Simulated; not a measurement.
# Calculated records

**2H-WTe2 monolayer in a perpendicular field**

The cell holds 3 atoms: 2 Te and 1 W. Its edges and angles: a = 3.510 Å, b = 3.510 Å, c = 21.648 Å, α = 90.0°, β = 90.0°, γ = 120.0°. Vacuum lies along c.

```xyz
3
Lattice="3.5099 0.0000 0.0000 -1.7550 3.0397 0.0000 0.0000 0.0000 21.6482" Properties=species:S:1:pos:R:3
Te    0.0000    2.0265    9.0000
W     0.0000    0.0000   10.8241
Te    0.0000    2.0265   12.6482
```

| Item | Value |
| --- | --- |
| method | plane-wave DFT, PBE-D3(BJ), built-in PAW (set soft_1); PAW set soft_1 (and 1 further level or step) |
| program | unnamed code |
| settings of one run | cutoff 420 eV, 18×18×1 k-mesh, smearing width 0.02585 eV, 1 layers, stack 2H-WTe2 monolayer, PAW set soft 1 |
| cost | 4 runs, 64 s in all on 2 threads of AMD EPYC 9R14 (Zen 4), shared host (the runs of this entry) |
| notes | The program’s warnings: xc potential rough in thin density. Semilocal functionals give gaps that are too small, and excitons are not included. Spin-orbit coupling is left out, which matters for the bands of elements this heavy. |
| gap without field | 1.20 eV |
| ionisation energy, upper face | 4.64 eV |
| electron affinity, upper face | 3.44 eV |
| equivalent conductor thickness, atoms held | 6.33 Å |

The induced dipole equals that of a perfect conductor 6.33 Å thick, while the outer atoms lie 3.65 Å apart; an out-of-plane ε follows only once a thickness t is chosen, by 1 − 1/ε = 6.33 Å / t. The gap stays within 0.01 eV of 1.20 eV over the fields run, up to 0.1 V/Å in size.

[Logs are printed without paths, hosts, clocks, repeated set-up lines and the standing remarks that a program may print on its own settings, such as how far it seeks lower states.]

[Hosts, paths, dates, database ids (printed as entryN), source tags and the programs' standing remarks are cut or masked in the printed files.]

[Maps of the electrostatic potential energy from the program leave out the sawtooth potential of an applied field or a dipole correction, so their vacuum need not be flat; planar profiles and work functions include it.]
